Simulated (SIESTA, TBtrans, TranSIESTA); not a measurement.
# Zr chain with one bond drawn out by 0.3 Å: electron transport, first of a series, part 2 of 5

How does the conductance change along a series of junctions, the first being Zr chain with one bond drawn out by 0.3 Å? The current runs along the third cell vector; the first and last atoms are layers of the leads.

SIESTA 5.4.2, TranSIESTA 5.4.2 and TBtrans 5.4.2; PBEsol, numerical atomic orbitals (DZP), PseudoDojo norm-conserving files converted to PSML; Green functions with half-infinite leads (the session's first sound run).

So far. Step 2 (The electrode): SIESTA lists orbital radii in bohr. The longest on the lead's atoms, 7.83 bohr, is 4.14 Å, so two such orbitals overlap up to 8.28 Å; the nearest atoms of layers two apart are 10.40 Å apart. The projectors of the pseudopotentials let the Hamiltonian reach a little farther than the overlap. Step 3 (The junction at zero bias, case stretch 0.3 Å): The open region is not held to a fixed charge; it ends 0.0062 electron under neutrality, which is small.

## 4. T(E) at 0 V

This step: PBEsol, numerical atomic orbitals (DZP), PseudoDojo norm-conserving files converted to PSML; open system by non-equilibrium Green functions (TBtrans 5.4.2).

T(E) comes from the Green function of the saved Hamiltonian with both leads attached, energy by energy.

Input file TBT.fdf:

```
TS.Voltage 0 eV
%block TBT.k
  1 0 0 0.0
  0 1 0 0.0
  0 0 1 0.0
%endblock TBT.k
%block TBT.Contour.line
  from -2.0125 eV to 2.0125 eV
  delta 0.025 eV
  method mid-rule
%endblock TBT.Contour.line
TBT.T.Bulk true
TBT.DOS.Gf true
TBT.T.Eig 3
TBT.Elecs.Eta 0.0001 eV
TBT.DOS.A true
TBT.Current.Orb true
%include DEV.fdf
```

Run with:

```
$ OMP_NUM_THREADS=1 mpirun -n 4 tbtrans TBT.fdf > s0.tbt0.out
```

Output:

```text
[set-up: chosen lines alone; mixer, timer, moment and ruler lines and repeats of a warning are left out throughout]
                           *  WELCOME TO TBtrans  *
reinit: Reading from file TBT.fdf
reinit: System Label: DEV
tbt: Number of transport k-points = 1
tbt: Electronic temperature (reference)             =  300.0000 K
tbt: No applied bias
tbt:           >> Electrodes <<
tbt: >> Left
tbt:   Chemical shift                               =    0.000000 eV
tbt:   Electronic temperature                       =  300.000000 K
tbt:   Electrode self-energy imaginary Eta          =  0.1000E-03 eV
tbt: >> Right
tbt:   Chemical shift                               =    0.000000 eV
tbt:   Electronic temperature                       =  300.000000 K
tbt:   Electrode self-energy imaginary Eta          =  0.1000E-03 eV
ts:              >> TBtrans contour <<
 Left principal cell is perfect!
 Right principal cell is perfect!
Region (4): [A]-device
  [ 4 -- 7 ]
  [ 1 -- 3 ]
  [ 4 -- 6 ]
  [ 8 -- 10 ]
  [ 5 -- 7 ]
Region (3): [TRI] device region
tbt: [memory] sum of electrode and sparse: 804.250 kB
tbt: Estimated file size of DEV.TBT.nc: 3.139 MB
[...]
Currents (ensure entire Fermi function window):
Left -> Right, V [V] / I [A]:  0.00000     V /  0.00000     A
Left -> Right, V [V] / P [W]:  0.00000     V /  0.00000     W
```

Run time: 1.5 s. Hardware: 4 MPI ranks of Arm Neoverse V2, shared host; peak memory 0.18 GiB.

Numbers from this step:

| Property | Result |
| --- | --- |
| transmission at the Fermi level | 4.542 |
| open channels of the lead | 5.978 |
| conductance | 4.488 G₀ |
| thermopower | -23.96 μV/K |

One spin. Table of transmission by energy, zero at the Fermi level:

| energy (eV) | transmission |
| --- | --- |
| -2.000 | 0.995 |
| -1.900 | 0.995 |
| -1.800 | 0.995 |
| -1.700 | 0.995 |
| -1.600 | 0.995 |
| -1.500 | 1.46 |
| -1.400 | 1.82 |
| -1.300 | 2.07 |
| -1.200 | 2.24 |
| -1.100 | 2.43 |
| -1.000 | 2.83 |
| -0.900 | 3.08 |
| -0.800 | 3.24 |
| -0.700 | 3.34 |
| -0.600 | 3.41 |
| -0.500 | 3.45 |
| -0.400 | 3.49 |
| -0.300 | 3.51 |
| -0.200 | 3.53 |
| -0.100 | 3.54 |
| 0.000 | 4.54 |
| 0.100 | 5.47 |
| 0.125 | 5.48 |
| 0.200 | 5.46 |
| 0.300 | 5.42 |
| 0.400 | 5.35 |
| 0.500 | 5.26 |
| 0.600 | 5.15 |
| 0.700 | 5.03 |
| 0.800 | 4.91 |
| 0.900 | 4.79 |
| 1.000 | 4.67 |
| 1.100 | 4.57 |
| 1.200 | 4.48 |
| 1.300 | 2.52 |
| 1.400 | 2.39 |
| 1.500 | 2.25 |
| 1.600 | 2.08 |
| 1.700 | 1.84 |
| 1.800 | 1.69 |
| 1.900 | 1.66 |
| 2.000 | 1.63 |

Mulliken DOS an atom, one spin over height of the atomic layer and energy from the Fermi level.

Ten even steps from '0' (0.16 states/eV) to '9' (3.26 states/eV), each cell a mean:
```
0000
2002
6226
5225
6886
4664
3553
2552
3553
4664
8998
1221
1221
1221
2222
3333
3333
2222
3223
1111
0000
0000
```
Columns: height of the atomic layer (Å) from 9.1 to 17.2 (not evenly spaced); rows upwards: energy from the Fermi level (eV) from -2 to 2.

One spin. The open channels of the lead by energy, zero at the Fermi level:

| energy (eV) | open channels of the lead |
| --- | --- |
| -2.000 | 1.000 |
| -1.900 | 1.000 |
| -1.800 | 1.000 |
| -1.700 | 1.000 |
| -1.600 | 1.000 |
| -1.500 | 3.00 |
| -1.400 | 3.00 |
| -1.300 | 3.00 |
| -1.200 | 3.00 |
| -1.100 | 4.00 |
| -1.000 | 4.00 |
| -0.900 | 4.00 |
| -0.800 | 4.00 |
| -0.700 | 4.00 |
| -0.600 | 4.00 |
| -0.500 | 4.00 |
| -0.400 | 4.00 |
| -0.300 | 4.00 |
| -0.200 | 4.00 |
| -0.100 | 4.00 |
| 0.000 | 5.98 |
| 0.100 | 6.00 |
| 0.200 | 6.00 |
| 0.300 | 6.00 |
| 0.400 | 6.00 |
| 0.500 | 6.00 |
| 0.600 | 6.00 |
| 0.700 | 6.00 |
| 0.800 | 6.00 |
| 0.900 | 6.00 |
| 1.000 | 6.00 |
| 1.100 | 6.00 |
| 1.200 | 5.99 |
| 1.300 | 4.00 |
| 1.400 | 4.00 |
| 1.500 | 4.00 |
| 1.600 | 4.00 |
| 1.700 | 4.00 |
| 1.800 | 2.00 |
| 1.900 | 2.00 |
| 2.000 | 2.00 |

The density of states, device has structure finer than the step of the table below, so its rows give means over 0.1 eV, whole bins alone (the curve runs from -2 to 2 eV). Peaks (eV: height): 0.00: 29.8, 1.25: 21.1.

One spin; device region. Density of states, device against energy, zero at the Fermi level; means over each step:

| energy (eV) | density of states, device (states/eV) |
| --- | --- |
| -1.9 | 0.723 |
| -1.8 | 0.710 |
| -1.7 | 0.705 |
| -1.6 | 1.48 |
| -1.5 | 4.01 |
| -1.4 | 4.35 |
| -1.3 | 4.17 |
| -1.2 | 3.88 |
| -1.1 | 4.46 |
| -1.0 | 5.24 |
| -0.9 | 4.91 |
| -0.8 | 4.49 |
| -0.7 | 4.10 |
| -0.6 | 3.78 |
| -0.5 | 3.52 |
| -0.4 | 3.30 |
| -0.3 | 3.13 |
| -0.2 | 2.99 |
| -0.1 | 2.89 |
| 0.0 | 14.5 |
| 0.1 | 10.9 |
| 0.2 | 8.52 |
| 0.3 | 7.48 |
| 0.4 | 6.82 |
| 0.5 | 6.35 |
| 0.6 | 6.05 |
| 0.7 | 5.93 |
| 0.8 | 6.01 |
| 0.9 | 6.32 |
| 1.0 | 6.95 |
| 1.1 | 8.19 |
| 1.2 | 12.7 |
| 1.3 | 7.49 |
| 1.4 | 5.99 |
| 1.5 | 6.42 |
| 1.6 | 6.48 |
| 1.7 | 4.74 |
| 1.8 | 1.34 |
| 1.9 | 1.40 |

Table of eigenchannel transmission by energy, zero at the Fermi level:

| energy (eV) | channel 1 | channel 2 | channel 3 |
| --- | --- | --- | --- |
| -2.000 | 0.995 | 6.3e-11 | 5.7e-12 |
| -1.800 | 0.995 | 1.0e-10 | 1.0e-10 |
| -1.600 | 0.995 | 1.9e-7 | 1.9e-7 |
| -1.400 | 0.996 | 0.413 | 0.413 |
| -1.200 | 0.997 | 0.624 | 0.624 |
| -1.000 | 0.996 | 0.733 | 0.733 |
| -0.800 | 0.996 | 0.794 | 0.794 |
| -0.600 | 0.996 | 0.830 | 0.830 |
| -0.400 | 0.996 | 0.851 | 0.851 |
| -0.200 | 0.996 | 0.864 | 0.864 |
| 0.000 | 0.995 | 0.871 | 0.871 |
| 0.200 | 0.995 | 0.956 | 0.956 |
| 0.400 | 0.994 | 0.900 | 0.900 |
| 0.600 | 0.993 | 0.880 | 0.880 |
| 0.800 | 0.991 | 0.883 | 0.883 |
| 1.000 | 0.990 | 0.891 | 0.891 |
| 1.200 | 0.989 | 0.916 | 0.916 |
| 1.400 | 0.987 | 0.752 | 0.328 |
| 1.600 | 0.986 | 0.734 | 0.180 |
| 1.800 | 0.986 | 0.703 | 2.5e-9 |
| 2.000 | 0.988 | 0.638 | 4.0e-11 |

The conductance is 4.49 G0. By hand: With G0 = 2e²/h = 77.48 µS, G = 4.49 × 77.48 µS = 348 µS, a resistance of 2.88 kΩ.

## 5. The open system under bias, case stretch 0.3 Å

This step: PBEsol, numerical atomic orbitals (DZP), PseudoDojo norm-conserving files converted to PSML; open system by non-equilibrium Green functions (TranSIESTA 5.4.2).

The lower lead's level is set to +0.25 eV and the upper one's to -0.25 eV. The run starts from the density of the voltage before, since a large jump in bias often fails to converge.

Input file DEV.fdf:

```
SystemLabel DEV
NumberOfAtoms 10
NumberOfSpecies 1
%block ChemicalSpeciesLabel
  1 40 Zr
%endblock ChemicalSpeciesLabel
LatticeConstant 1.0 Ang
%block LatticeVectors
  9.000000 0.000000 0.000000
  0.000000 9.000000 0.000000
  0.000000 0.000000 26.300000
%endblock LatticeVectors
AtomicCoordinatesFormat Ang
%block AtomicCoordinatesAndAtomicSpecies
  4.500000 4.500000 1.300000 1
  4.500000 4.500000 3.900000 1
  4.500000 4.500000 6.500000 1
  4.500000 4.500000 9.100000 1
  4.500000 4.500000 11.700000 1
  4.500000 4.500000 14.600000 1
  4.500000 4.500000 17.200000 1
  4.500000 4.500000 19.800000 1
  4.500000 4.500000 22.400000 1
  4.500000 4.500000 25.000000 1
%endblock AtomicCoordinatesAndAtomicSpecies
XC.Functional GGA
XC.Authors PBEsol
PAO.BasisSize DZP
PAO.EnergyShift 0.01 Ry
PAO.SplitNorm 0.15
Mesh.Cutoff 300 Ry
ElectronicTemperature 300 K
Spin non-polarized
MaxSCFIterations 120
SCF.MustConverge true
SCF.DM.Tolerance 0.002
SCF.H.Tolerance 0.03 eV
TS.SCF.DM.Tolerance 0.0001
TS.SCF.H.Tolerance 3.675e-04 Ry
SCF.Mixer.Method Pulay
SCF.Mixer.Weight 0.1
SCF.Mixer.History 4
WriteMullikenPop 1
%block kgrid.MonkhorstPack
  1 0 0 0.0
  0 1 0 0.0
  0 0 6 0.0
%endblock kgrid.MonkhorstPack
%block TS.Elecs
  Left
  Right
%endblock TS.Elecs
%block TS.Elec.Left
  HS ELEC.TSHS
  DM-init bulk
  chemical-potential Left
  semi-inf-direction -A3
  electrode-position 1
  bulk true
  Eta 0.0001 eV
  Out-of-core true
  tbt.Out-of-core false
%endblock TS.Elec.Left
%block TS.Elec.Right
  HS ELEC.TSHS
  DM-init bulk
  chemical-potential Right
  semi-inf-direction +A3
  electrode-position end -1
  bulk true
  Eta 0.0001 eV
  Out-of-core true
  tbt.Out-of-core false
%endblock TS.Elec.Right
%block TS.ChemPots
  Left
  Right
%endblock TS.ChemPots
%block TS.ChemPot.Left
  mu V/2
  contour.eq
    begin
      C-Left
      T-Left
    end
%endblock TS.ChemPot.Left
%block TS.Contour.C-Left
  part circle
  from -70.0 eV + V/2 to -10 kT + V/2
  points 40
  method g-legendre
%endblock TS.Contour.C-Left
%block TS.Contour.T-Left
  part tail
  from prev to inf
  points 10
  method g-fermi
%endblock TS.Contour.T-Left
%block TS.ChemPot.Right
  mu -V/2
  contour.eq
    begin
      C-Right
      T-Right
    end
%endblock TS.ChemPot.Right
%block TS.Contour.C-Right
  part circle
  from -70.0 eV - V/2 to -10 kT - V/2
  points 40
  method g-legendre
%endblock TS.Contour.C-Right
%block TS.Contour.T-Right
  part tail
  from prev to inf
  points 10
  method g-fermi
%endblock TS.Contour.T-Right
TS.Elecs.Neglect.Principal true
TS.Contours.Eq.Pole 2.5 eV
%block TS.Contours.nEq
  neq
%endblock TS.Contours.nEq
%block TS.Contour.nEq.neq
  part line
  from -|V|/2 - 5 kT to |V|/2 + 5 kT
  delta 0.02 eV
  method mid-rule
%endblock TS.Contour.nEq.neq
SaveElectrostaticPotential true
DM.UseSaveDM true
SolutionMethod transiesta
TS.Voltage 0.5 eV
TS.SCF.dQ.Converge false
TS.Contours.nEq.Eta 0.005 eV
```

Run with:

```
$ OMP_NUM_THREADS=1 mpirun -n 4 siesta DEV.fdf > s0.scf0.5.out
```

Output:

```text
[set-up: chosen lines alone; mixer, timer, moment and ruler lines and repeats of a warning are left out throughout]
                           *  WELCOME TO SIESTA  *
reinit: Reading from file DEV.fdf
reinit: System Label: DEV
Semicore shell(s) with  8 electrons included in the valence for Zr
# WARNING: This information might be incomplete!
siesta: System type = chain
initatomlists: Number of atoms, orbitals, and projectors:     10   190   180
redata: Spin configuration                          = none
redata: Mesh Cutoff                                 =   300.0000 Ry
redata: Max. number of SCF Iter                     =      120
Total number of electrons:   120.000000
siesta: k-grid: Number of k-points = 4
ts: Voltage                                         =    0.5000 Volts
ts: Electronic temperature                          =  300.000000 K
ts: Solution method                                 =    BTD
ts:           >> Electrodes <<
ts: >> Left
ts:   Semi-infinite direction for electrode         = negative wrt. E3
ts:   Chemical shift                                =    0.250000 eV
ts:   Electronic temperature                        =  300.000000 K
ts:   Bulk H, S in electrode region                 =    T
ts: >> Right
ts:   Semi-infinite direction for electrode         = positive wrt. E3
ts:   Chemical shift                                =   -0.250000 eV
ts:   Electronic temperature                        =  300.000000 K
ts:   Bulk H, S in electrode region                 =    T
ts:            >> Residual contour <<
ts:    Number of poles                              =   16
ts:    Number of poles                              =   16
ts:          >> Equilibrium contour <<
ts:         >> non-Equilibrium contour <<
 Left principal cell is perfect!
 Right principal cell is perfect!
Attempting to read DM, EDM from TSDE file... Succeeded...
                     *  WELCOME TO TRANSIESTA  *
InitMesh: MESH = 96 x 96 x 288 = 2654208
InitMesh: Mesh cutoff (required, used) =   300.000   314.456 Ry
[...]
transiesta: Charge distribution, target =    120.00000
Total charge                  [Q]  :    119.99376
Device                        [D]  :     47.06142
Left                          [E1] :    35.02542
Left                 / device [C1] :     0.95347
Right                         [E2] :    35.02542
Right                / device [C2] :     0.95346
Other                         [O]  :      0.97458
Excess charge                [dQ]  : -6.23808E-03
ts-q:         D        E1        C1        E2        C2         dQ
ts-q:    46.568    35.025     1.065    35.025     0.525 -0.817E+00
[...]
iscf     Eharris(eV)        E_KS(eV)     FreeEng(eV)     dDmax    Ef(eV) dHmax(eV)
ts-scf:    1   -16921.415244   -16930.798984   -16930.798984  0.213428 -3.056638  5.592457
ts-q:    51.881    35.025     1.061    35.025     1.384  0.535E+01
ts-scf:    2   -16730.369101   -16900.802277   -16900.802277  1.013244 -3.056638 44.830875
ts-q:    46.679    35.025     0.998    35.025     0.998 -0.300E+00
ts-scf:    3   -16902.403490   -16938.719055   -16938.719055  1.012355 -3.056638  3.915323
ts-q:    46.861    35.025     1.019    35.025     0.897 -0.197E+00
ts-scf:    4   -16936.532179   -16937.696869   -16937.696869  0.039898 -3.056638  2.510832
ts-q:    46.900    35.025     0.987    35.025     0.905 -0.183E+00
ts-scf:    5   -16935.952295   -16936.835473   -16936.835473  0.012821 -3.056638  1.654512
ts-q:    46.974    35.025     0.986    35.025     0.918 -0.975E-01
ts-scf:    6   -16937.325365   -16937.066894   -16937.066894  0.012783 -3.056638  1.042219
ts-q:    47.075    35.025     0.973    35.025     0.923 -0.314E-02
ts-scf:    7   -16936.611738   -16936.840569   -16936.840569  0.011862 -3.056638  0.113843
ts-q:    47.066    35.025     0.977    35.025     0.918 -0.130E-01
ts-scf:    8   -16936.992840   -16936.918723   -16936.918723  0.003204 -3.056638  0.124449
ts-q:    47.072    35.025     0.977    35.025     0.918 -0.759E-02
ts-scf:    9   -16937.126289   -16937.021811   -16937.021811  0.002823 -3.056638  0.071686
ts-q:    47.075    35.025     0.977    35.025     0.916 -0.616E-02
ts-scf:   10   -16937.272045   -16937.146956   -16937.146956  0.004121 -3.056638  0.022445
ts-q:    47.071    35.025     0.976    35.025     0.918 -0.853E-02
ts-scf:   11   -16937.149833   -16937.148505   -16937.148505  0.000937 -3.056638  0.050546
ts-q:    47.077    35.025     0.977    35.025     0.918 -0.368E-02
ts-scf:   12   -16937.288166   -16937.217868   -16937.217868  0.002424 -3.056638  0.024903
ts-q:    47.075    35.025     0.977    35.025     0.918 -0.532E-02
ts-scf:   13   -16937.179225   -16937.198777   -16937.198777  0.000298 -3.056638  0.009829
ts-q:    47.075    35.025     0.976    35.025     0.918 -0.537E-02
ts-scf:   14   -16937.172782   -16937.185782   -16937.185782  0.000419 -3.056638  0.008603
ts-q:    47.075    35.025     0.977    35.025     0.918 -0.521E-02
ts-scf:   15   -16937.157803   -16937.171802   -16937.171802  0.000494 -3.056638  0.006092
ts-q:    47.075    35.025     0.977    35.025     0.918 -0.531E-02
ts-scf:   16   -16937.145058   -16937.158444   -16937.158444  0.000243 -3.056638  0.004743
ts-q:    47.074    35.025     0.977    35.025     0.918 -0.588E-02
ts-scf:   17   -16937.132586   -16937.145596   -16937.145596  0.000271 -3.056638  0.004470
ts-q:    47.075    35.025     0.977    35.025     0.918 -0.524E-02
ts-scf:   18   -16937.156472   -16937.150957   -16937.150957  0.000096 -3.056638  0.002809
SCF Convergence by DM+H criterion
max |DM_out - DM_in|         :     0.0000961094
max |H_out - H_in|      (eV) :     0.0028094512
     Q(TS) - Q(dev)          :    -0.0052419544
SCF cycle converged after 18 iterations
[...]
siesta: E_KS(eV) =           -13715.6826
[...]
Max    1.779300    constrained
[...]
Max    1.779300    constrained
[...]
transiesta: Charge distribution, target =    120.00000
Total charge                  [Q]  :    119.99476
Device                        [D]  :     47.07483
Left                          [E1] :    35.02542
Left                 / device [C1] :     0.97669
Right                         [E2] :    35.02542
Right                / device [C2] :     0.91782
Other                         [O]  :      0.97458
Excess charge                [dQ]  : -5.24195E-03
[...]
siesta: Final energy (eV):
siesta:  Band Struct. =   -3039.336130
siesta:       Kinetic =    3973.036040
siesta:       Hartree =    8931.987204
siesta:         Edftu =       0.000000
siesta:       Eso     =       0.000000
siesta:    Ext. field =       0.000000
siesta:         Exch. =   -2479.249266
siesta:         Corr. =    -206.766611
siesta:     Bulk bias =       0.000000
siesta:   Exch.-corr. =   -2686.015876
siesta:  Ion-electron =  -22652.288577
siesta:       Ion-ion =   -1282.401412
siesta:       Ekinion =       0.000000
siesta: D3 dispersion =       0.000000
siesta:         Total =  -13715.682620
ts:         E-dN  =      -0.238909
ts:     Band Stru =   -1231.901640
ts:       Kinetic =    1594.052257
ts:      Ion-elec =  -23494.773130
ts:         Total =  -16937.150957
siesta:         Fermi =      -3.056638
siesta: Atomic forces (eV/Ang):
siesta:      1    0.000000   -0.000000   -0.213273
siesta:      2    0.000000    0.000000    0.174965
siesta:      3   -0.000000   -0.000000    0.518163
siesta:      4    0.000000    0.000000   -0.073877
siesta:      5    0.000000    0.000000   -0.208478
siesta:      6   -0.000000    0.000000    0.105186
siesta:      7    0.000000    0.000000   -1.779300
siesta:      8   -0.000000   -0.000000    1.438062
siesta:      9    0.000000    0.000000    0.082482
siesta:     10   -0.000000   -0.000000   -0.242450
siesta: ----------------------------------------
siesta:    Tot   -0.000000   -0.000000   -0.198522
[...]
WARNING: BASIS_ENTHALPY and BASIS_HARRIS_ENTHALPY files are deprecated. They will be removed in future releases.
[...]
Mulliken Atomic Populations:
Atom #   charge [q] valence [e]  Species
     1     0.000000   12.000000  Zr
     2    -0.004500   12.004500  Zr
     3     0.003444   11.996556  Zr
     4    -0.032566   12.032566  Zr
     5     0.023758   11.976242  Zr
     6     0.043853   11.956147  Zr
     7    -0.057128   12.057128  Zr
     8     0.024948   11.975052  Zr
     9     0.003433   11.996567  Zr
    10    -0.000000   12.000000  Zr
--------------------
 Total     0.005242
[...]
dhscf: Vacuum level (max, mean) =   -0.034875   -0.310493 eV
[...]
Job completed
Job completed
```

Elapsed: 17 s, on 4 MPI ranks; peak memory 1.1 GiB.

Numbers from this step:

* excess charge of the open region: -0.00524 e

The potential energy less that at 0 V, bias 0.5 V oscillates, so the rows of the table below give means over windows of 1 Å about each position, cut where the curve ends. Its maxima inside the range that stand out by 2 % of the span (Å: eV): 5.8: 0.292, 10.5: 0.0452, 12.9: 0.0111, 16.0: -0.0228, 18.1: -0.170. Its minima: 9.1: -0.309, 11.7: -0.219, 14.6: -0.328, 17.3: -0.262, 20.3: -0.281.

Electrostatic, mean over the points within 1.5 Å of the atoms' projections. Potential energy less that at 0 V, bias 0.5 V against z; means over each step:

| z (Å) | potential energy less that at 0 V, bias 0.5 V (eV) |
| --- | --- |
| 0 | 0.250 |
| 1 | 0.248 |
| 2 | 0.246 |
| 3 | 0.248 |
| 4 | 0.254 |
| 5 | 0.273 |
| 6 | 0.288 |
| 7 | 0.281 |
| 8 | 0.144 |
| 9 | -0.233 |
| 10 | -0.0578 |
| 11 | -0.0380 |
| 12 | -0.138 |
| 13 | -0.00371 |
| 14 | -0.173 |
| 15 | -0.218 |
| 16 | -0.0392 |
| 17 | -0.196 |
| 18 | -0.187 |
| 19 | -0.247 |
| 20 | -0.280 |
| 21 | -0.270 |
| 22 | -0.253 |
| 23 | -0.247 |
| 24 | -0.246 |
| 25 | -0.248 |
| 26 | -0.250 |

The open region is not held to a fixed charge; it ends 0.0052 electron under neutrality, which is small. Over a third of the bias falls in the electrode layers or within 2 Å of them; a longer scattering region was not tried.

(Part 2 of 5 ends here.)

[Logs are printed without paths, hosts, clocks, repeated set-up lines and the standing remarks that a program may print on its own settings, such as how far it seeks lower states.]

[Hosts, paths, dates, database ids (printed as entryN), source tags and the programs' standing remarks are cut or masked in the printed files.]

[The hand estimate by Mott's formula is printed only where it lies within 25 % of the full integral.]
